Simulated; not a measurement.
# TiC/GaN/TaC: conductance against the thickness of the layer, part 2 of 7

Wanted: T(E), the conductance and its decay constant for TiC/GaN/TaC. The lower electrode is TiC rock salt(111), the upper one TaC rock salt(111); the barrier is GaN wurtzite(0001) (whole bilayers). In the first transport cell, after relaxation, the nearest pair of electrode and barrier is C–N at 3.14 Å, at a slant, too long for a bond, at the lower face and C–Ga at 2.52 Å, at a slant, at the upper one. A gap without bonds adds to the barrier. All share a net of side 3.062 Å, which strains the lower electrode by +0.0 %, the upper one by -3.3 % and the barrier by -4.9 %, against typed lattice constants near PBE's. The first steps treat the bulk electrodes alone.

PBE DFT, plane waves, PAW files (the session's first sound run).

So far. Step 3 (Layer spacing of the electrode, electrode TaC rock …): Little changed from the start: no atom moved by 0.005 Å and no cell edge by 0.1 %.

**4. Relaxing the interfaces**

System of this step: TiC/GaN/TaC. The cell holds 16 atoms: 2 Ti, 4 C, 4 N, 4 Ga and 2 Ta. Cell: a = 3.062 Å, b = 3.062 Å, c = 34.717 Å, α = 90.0°, β = 90.0°, γ = 120.0°. Vacuum lies along c.

The starting distances are typed guesses, too rough for a quantity that is exponential in distance. A short slab in vacuum serves: only the barrier and the layers next to it are taken over, and later cells can add or drop layers in the barrier's middle. The dipole correction removes the field that unlike faces would set up across the vacuum.

The input, input.yaml:

```yaml
crystal:
  lattice:
    - [3.062, 0.0, 0.0]
    - [-1.531, 2.6517697864, 0.0]
    - [0.0, 0.0, 34.7168579317]
  atoms:
    - { symbol: Ti, position: [0.33333333, 0.66666667, 0.2304356004] }
    - { symbol: C, position: [0.66666667, 0.33333333, 0.2664382329] }
    - { symbol: Ti, position: [0.0, 0.0, 0.3024408655] }
    - { symbol: C, position: [0.33333333, 0.66666667, 0.3384434981] }
    - { symbol: "N", position: [0.66666667, 0.33333333, 0.3701283931] }
    - { symbol: Ga, position: [0.0, 0.0, 0.3893311062] }
    - { symbol: "N", position: [0.0, 0.0, 0.4481882023] }
    - { symbol: Ga, position: [0.66666667, 0.33333333, 0.4673909153] }
    - { symbol: "N", position: [0.66666667, 0.33333333, 0.5262480114] }
    - { symbol: Ga, position: [0.0, 0.0, 0.5454507245] }
    - { symbol: "N", position: [0.0, 0.0, 0.6043078205] }
    - { symbol: Ga, position: [0.66666667, 0.33333333, 0.6235105336] }
    - { symbol: C, position: [0.0, 0.0, 0.6551954286] }
    - { symbol: Ta, position: [0.33333333, 0.66666667, 0.693318419] }
    - { symbol: C, position: [0.66666667, 0.33333333, 0.7314414093] }
    - { symbol: Ta, position: [0.0, 0.0, 0.7695643996] }
kpoints:
  mp_grid: { grid: [8, 8, 1] }
scf:
  occupations: { method: fermi_dirac, width: 0.1 }
  max_iter: 150
hamiltonian:
  xc: pbe
efield:
  axis: 3
  dipole_correction: true
relax:
  f_tol: 0.04
  max_steps: 60
output:
  forces: true
```

Started as:

```
> dft run input.yaml --threads 4 --pin off --max-ram 12288MiB --backend cpu --events-out ev --progress --plain --runs-dir out
```

Numbers of over 12 decimals in the logs are rounded to 6 here.

Output:

```text
[...]
Crystal: 16 atoms, lattice volume = 281.891 Å³
Basis set: ecut = 420 eV, 5469 PW (Γ), exchange–correlation on 48×48×480 points (8 copies of the dense FFT grid, shifted against one another)
Bands: 85, of which v1, the nominal top of the filled ones, is band 69 counted from 1 (68 counted from 0)
Symmetry: 6 space group operations
[...]
k-points: 10 of 64 (time reversal used)
[...]
SCF iter   1: F=—  HF=-42530.091845 eV  |F-HF|=—  |Δ(HF+E_count)|=         —  Δρ=3.68e-2  dr2=3.03e2  ethr=1.77e-3  p=-0.089 e·Å  D=-5.69e-2 V/Å  ΔV_dip=1.98 eV  dr2_dipole=3.75e2  V_vac-E_F(+/−)=5.95/3.98 eV  ⟨swp⟩=7.6  Hψ=4004  notcnv=0  defer=7
efield: sawtooth ramp at fractional position 0.9500 (placed from the atoms, in the widest stretch of the axis that holds none; the zero of the levels goes with the place), width 0.1000; the density the first Hamiltonian is built on has a dipole p = -0.089 e·Å; the dipole correction subtracts the counter field D = -5.69e-2 V/Å, which shifts the + side's vacuum level by +1.98 eV against the − side's; the planar-averaged density in the ramp window peaks in size at 1.3e-4 e/Å³
[...]
SCF iter   2: F=—  HF=-42528.923602 eV  |F-HF|=—  |Δ(HF+E_count)|=    1.17e0  Δρ=2.13e-2  dr2=4.94e1  ethr=1.77e-3  p=0.001 e·Å  D=3.83e-4 V/Å  ΔV_dip=-0.01 eV  dr2_dipole=5.18e1  V_vac-E_F(+/−)=4.46/4.48 eV  ⟨swp⟩=3.4  Hψ=1370  notcnv=0  defer=18
[...]
SCF iter  10: F=-42528.496964 eV  HF=-42528.496988 eV  |F-HF|=2.45e-5  |Δ(HF+E_count)|=   7.80e-6  Δρ=5.64e-5  dr2=2.29e-5  ethr=2.90e-8  p=-0.032 e·Å  D=-2.07e-2 V/Å  ΔV_dip=0.72 eV  dr2_dipole=4.96e-6  V_vac-E_F(+/−)=5.07/4.35 eV  ⟨swp⟩=3.6  Hψ=3448  notcnv=0
WARN: efield: at this solve's end the planar-averaged density reaches 1.86e-5 e/Å³ inside the ramp window [0.9212, 0.0788] (bound 1e-5 e/Å³), and -1.17e-5 e/Å³ on another of its planes; by the running means of the window's planes the mean density over a ramp is at most 1.21e-5 e/Å³, which is held to the bound (the quickstart, § The vacuum guard, A window that rings); the window's nearer edge stands 5.26 Å from this s [...]
SCF 1 converged in 10 iterations: F = -42528.496964 eV  dr2 = 2.29e-5
[...]
relax step   1: F+E_penalty+E_count = -42528.49696401 eV  Δ(F+E_penalty+E_count) = +0.000e0 eV  max|allowed force component| = 3.743e0 eV/Å  Δτ_max = 0.0000 Å  (10 SCF iters, dr2 threshold 4.00e-5 eV, accepted)
[...]
SCF iter   1: F=—  HF=-42530.665601 eV  |F-HF|=—  |Δ(HF+E_count)|=         —  Δρ=1.84e-2  dr2=2.66e0  ethr=1.92e-3  p=-0.032 e·Å  D=-2.07e-2 V/Å  ΔV_dip=0.72 eV  dr2_dipole=1.85e0  V_vac-E_F(+/−)=5.30/4.58 eV  ⟨swp⟩=1.0  Hψ=3332  notcnv=0  defer=7
efield: sawtooth ramp at fractional position 0.9500 (handed on by an earlier solve), width 0.1000; the density the first Hamiltonian is built on has a dipole p = -0.032 e·Å; the dipole correction subtracts the counter field D = -2.07e-2 V/Å, which shifts the + side's vacuum level by +0.72 eV against the − side's; the planar-averaged density in the ramp window peaks in size at 2.0e-5 e/Å³
[...]
SCF iter   2: F=—  HF=-42530.471098 eV  |F-HF|=—  |Δ(HF+E_count)|=   1.95e-1  Δρ=1.11e-2  dr2=6.89e-1  ethr=1.92e-3  p=-0.028 e·Å  D=-1.82e-2 V/Å  ΔV_dip=0.63 eV  dr2_dipole=8.40e-2  V_vac-E_F(+/−)=5.01/4.38 eV  ⟨swp⟩=2.7  Hψ=1274  notcnv=0  defer=7
[...]
SCF iter   8: F=-42530.382284 eV  HF=-42530.382346 eV  |F-HF|=6.16e-5  |Δ(HF+E_count)|=   3.55e-6  Δρ=6.68e-5  dr2=6.02e-5  ethr=7.25e-8  p=-0.025 e·Å  D=-1.57e-2 V/Å  ΔV_dip=0.55 eV  dr2_dipole=9.55e-6  V_vac-E_F(+/−)=4.94/4.39 eV  ⟨swp⟩=3.6  Hψ=3530  notcnv=0
[...]
SCF 2 converged in 8 iterations: F = -42530.382284 eV  dr2 = 6.02e-5
[...]
relax step   2: F+E_penalty+E_count = -42530.38228426 eV  Δ(F+E_penalty+E_count) = -1.885e0 eV  max|allowed force component| = 3.280e0 eV/Å  Δτ_max = 0.1945 Å  (8 SCF iters, dr2 threshold 1.00e-4 eV, accepted)
SCF iter   1: F=—  HF=-42531.883958 eV  |F-HF|=—  |Δ(HF+E_count)|=         —  Δρ=1.83e-2  dr2=1.34e1  ethr=3.10e-3  p=-0.025 e·Å  D=-1.57e-2 V/Å  ΔV_dip=0.55 eV  dr2_dipole=1.27e0  V_vac-E_F(+/−)=5.26/4.72 eV  ⟨swp⟩=4.8  Hψ=2344  notcnv=0  defer=3
[...]
SCF iter   9: F=-42531.526933 eV  HF=-42531.526940 eV  |F-HF|=6.82e-6  |Δ(HF+E_count)|=   9.69e-6  Δρ=5.70e-5  dr2=1.05e-5  ethr=7.25e-8  p=-0.025 e·Å  D=-1.63e-2 V/Å  ΔV_dip=0.57 eV  dr2_dipole=1.51e-6  V_vac-E_F(+/−)=4.91/4.35 eV  ⟨swp⟩=3.2  Hψ=3472  notcnv=0
[...]
SCF 3 converged in 9 iterations: F = -42531.526933 eV  dr2 = 1.05e-5
relax step   3: F+E_penalty+E_count = -42531.52693342 eV  Δ(F+E_penalty+E_count) = -1.145e0 eV  max|allowed force component| = 2.216e0 eV/Å  Δτ_max = 0.1946 Å  (9 SCF iters, dr2 threshold 1.00e-4 eV, accepted)
[... from here on, the SCF cycles and remarks between the steps are left out ...]
relax step   4: F+E_penalty+E_count = -42532.20848855 eV  Δ(F+E_penalty+E_count) = -6.816e-1 eV  max|allowed force component| = 1.253e0 eV/Å  Δτ_max = 0.2000 Å  (8 SCF iters, dr2 threshold 1.00e-4 eV, accepted)
relax step   5: F+E_penalty+E_count = -42532.60298429 eV  Δ(F+E_penalty+E_count) = -3.945e-1 eV  max|allowed force component| = 5.641e-1 eV/Å  Δτ_max = 0.2000 Å  (8 SCF iters, dr2 threshold 1.00e-4 eV, accepted)
relax step   6: F+E_penalty+E_count = -42532.74686776 eV  Δ(F+E_penalty+E_count) = -1.439e-1 eV  max|allowed force component| = 3.393e-1 eV/Å  Δτ_max = 0.2000 Å  (8 SCF iters, dr2 threshold 6.45e-5 eV, accepted)
relax step   7: F+E_penalty+E_count = -42532.79438163 eV  Δ(F+E_penalty+E_count) = -4.751e-2 eV  max|allowed force component| = 1.934e-1 eV/Å  Δτ_max = 0.2000 Å  (8 SCF iters, dr2 threshold 2.33e-5 eV, accepted)
relax step   8: F+E_penalty+E_count = -42532.76934751 eV  Δ(F+E_penalty+E_count) = +2.503e-2 eV  max|allowed force component| = 4.191e-1 eV/Å  Δτ_max = 0.1903 Å  (8 SCF iters, dr2 threshold 1.22e-5 eV, rejected (line search))
relax step   9: F+E_penalty+E_count = -42532.80557660 eV  Δ(F+E_penalty+E_count) = -1.119e-2 eV  max|allowed force component| = 6.584e-2 eV/Å  Δτ_max = 0.0914 Å  (10 SCF iters, accepted)
relax step  10: F+E_penalty+E_count = -42532.80755650 eV  Δ(F+E_penalty+E_count) = -1.980e-3 eV  max|allowed force component| = 6.588e-2 eV/Å  Δτ_max = 0.0659 Å  (11 SCF iters, accepted)
[...]
SCF iter   9: F=-42532.807870 eV  HF=-42532.807870 eV  |F-HF|=4.35e-8  |Δ(HF+E_count)|=   2.51e-8  Δρ=2.75e-6  dr2=4.95e-8  ethr=7.25e-11  p=-0.038 e·Å  D=-2.46e-2 V/Å  ΔV_dip=0.86 eV  dr2_dipole=1.19e-8  V_vac-E_F(+/−)=4.99/4.13 eV  ⟨swp⟩=5.7  Hψ=3395  notcnv=0
[...]
SCF 11 converged in 9 iterations: F = -42532.807870 eV  dr2 = 4.95e-8
relax step  11: F+E_penalty+E_count = -42532.80786990 eV  Δ(F+E_penalty+E_count) = -3.134e-4 eV  max|allowed force component| = 3.678e-2 eV/Å  Δτ_max = 0.0355 Å  (9 SCF iters, accepted)
SCF converged after 9 iterations
Free energy (F): -42532.807870 eV
[...]
Internal energy: -42532.476898 eV  (E = F + TS)
E sigma→0 (E₀):  -42532.642384 eV
Entropy (-TS):   -0.330972 eV (-20.686 meV/atom)
Fermi energy:    6.617555 eV
Dipole field:    D = -0.024509 V/Å  (p = -0.038180 e·Å, saw-weighted, corrected)
Work function:   Φ+ = 4.9838 eV   Φ− = 4.1318 eV (in doubt: plateau slope 1.1e-2 eV/Å)
Levels:          The Fermi level and band energies are counted from a zero that moves with the ramp; work functions are not
Vacuum region:   at the solve's end the planar-averaged density reaches 9.90e-5 e/Å³ inside the ramp window [0.9212, 0.0788] (bound 1e-5 e/Å³)
[...]
--- Forces (eV/Å), atoms counted from 1 ---
  atom   1  Ti     0.00000000     0.00000000     0.00734267
  atom   2  C      0.00000000    -0.00000000    -0.02076370
  atom   3  Ti     0.00000000     0.00000000    -0.00297798
  atom   4  C     -0.00000000    -0.00000000     0.01454169
  atom   5  N      0.00000000     0.00000000     0.00545562
  atom   6  Ga     0.00000000    -0.00000000     0.03679374
  atom   7  N     -0.00000000    -0.00000000    -0.01888490
  atom   8  Ga     0.00000000     0.00000000     0.01603895
  atom   9  N      0.00000000     0.00000000    -0.02420448
  atom  10  Ga    -0.00000000    -0.00000000    -0.01573235
  atom  11  N      0.00000000    -0.00000000     0.00767050
  atom  12  Ga     0.00000000     0.00000000    -0.00911717
  atom  13  C      0.00000000    -0.00000000     0.00124354
  atom  14  Ta     0.00000000    -0.00000000    -0.00734163
  atom  15  C      0.00000000     0.00000000    -0.00153643
  atom  16  Ta     0.00000000    -0.00000000     0.01162832
  max |Σ_I F_I| component: 1.56e-4 eV/Å
--- Relaxed structure (11 steps of the walk, 10 accepted, 0 SCFs on fresh bases) ---
  F+E_penalty+E_count = -42532.80786990 eV   max|allowed force component| = 3.678e-2 eV/Å
  atoms:
    - { symbol: Ti, position: [0.333333, 0.666667, 0.207159] }
    - { symbol: C, position: [0.666667, 0.333333, 0.232906] }
    - { symbol: Ti, position: [-4.8176356020635614e-17, 3.469446951953606e-17, 0.277545] }
    - { symbol: C, position: [0.333333, 0.666667, 0.301862] }
    - { symbol: N, position: [0.666667, 0.333333, 0.376632] }
    - { symbol: Ga, position: [-3.623979957543679e-17, 3.469446951953609e-17, 0.392883] }
    - { symbol: N, position: [-3.6302230906969343e-17, 3.4694469519536123e-17, 0.451592] }
    - { symbol: Ga, position: [0.666667, 0.333333, 0.471483] }
    - { symbol: N, position: [0.666667, 0.333333, 0.528640] }
    - { symbol: Ga, position: [-3.6219325576833513e-17, 3.469446951953609e-17, 0.549052] }
    - { symbol: N, position: [-3.705293591513443e-17, 3.4694469519535963e-17, 0.605922] }
    - { symbol: Ga, position: [0.666667, 0.333333, 0.628780] }
    - { symbol: C, position: [-2.7066422976614076e-17, 3.4694469519535963e-17, 0.680610] }
    - { symbol: Ta, position: [0.333333, 0.666667, 0.713351] }
    - { symbol: C, position: [0.666667, 0.333333, 0.754816] }
    - { symbol: Ta, position: [-2.974281884733174e-17, 3.469446951953607e-17, 0.788601] }
```

Run time: 75 s. Hardware: 4 threads of Arm Neoverse V1, shared host; peak memory 0.95 GiB; 4.9 min of CPU time.

The steps of the relaxation:

```
step  energy less that of the first step (eV)  largest force component (eV/Å)
   1                                   0.0000                          3.7431
   2                                  -1.8853                          3.2805
   3                                  -3.0300                          2.2161
   4                                  -3.7115                          1.2531
   5                                  -4.1060                          0.5641
   6                                  -4.2499                          0.3393
   7                                  -4.2974                          0.1934
   8                                  -4.2724                          0.4191
   9                                  -4.3086                          0.0658
  10                                  -4.3106                          0.0659
  11                                  -4.3109                          0.0368
```

Relaxation step 8 was tried and not accepted.

The run keeps the 6 symmetry operations that it works with, so distortions that break them were not tested.

The atoms that moved most (Å):

```
atom     dx     dy      dz  length
  C4  0.000  0.000  -1.270   1.270
  C2  0.000  0.000  -1.164   1.164
 C13  0.000  0.000   0.882   0.882
 Ti3  0.000  0.000  -0.864   0.864
 C15  0.000  0.000   0.811   0.811
 Ti1  0.000  0.000  -0.808   0.808
Ta14  0.000  0.000   0.695   0.695
Ta16  0.000  0.000   0.661   0.661
```

This step gave:

- free energy: -42532.8079 eV
- Fermi energy: 6.618 eV

The largest force component on a free atom ends at 0.037 eV/Å. At one or more of this run's solves the program warned of density in the dipole ramp over its bound, where dipole, forces and levels can be off.

(Continued in part 3 of 7.)

[Logs are printed without paths, hosts, clocks, repeated set-up lines and the standing remarks that a program may print on its own settings, such as how far it seeks lower states.]

[Hosts, paths, dates, database ids (printed as entryN), source tags and the programs' standing remarks are cut or masked in the printed files.]
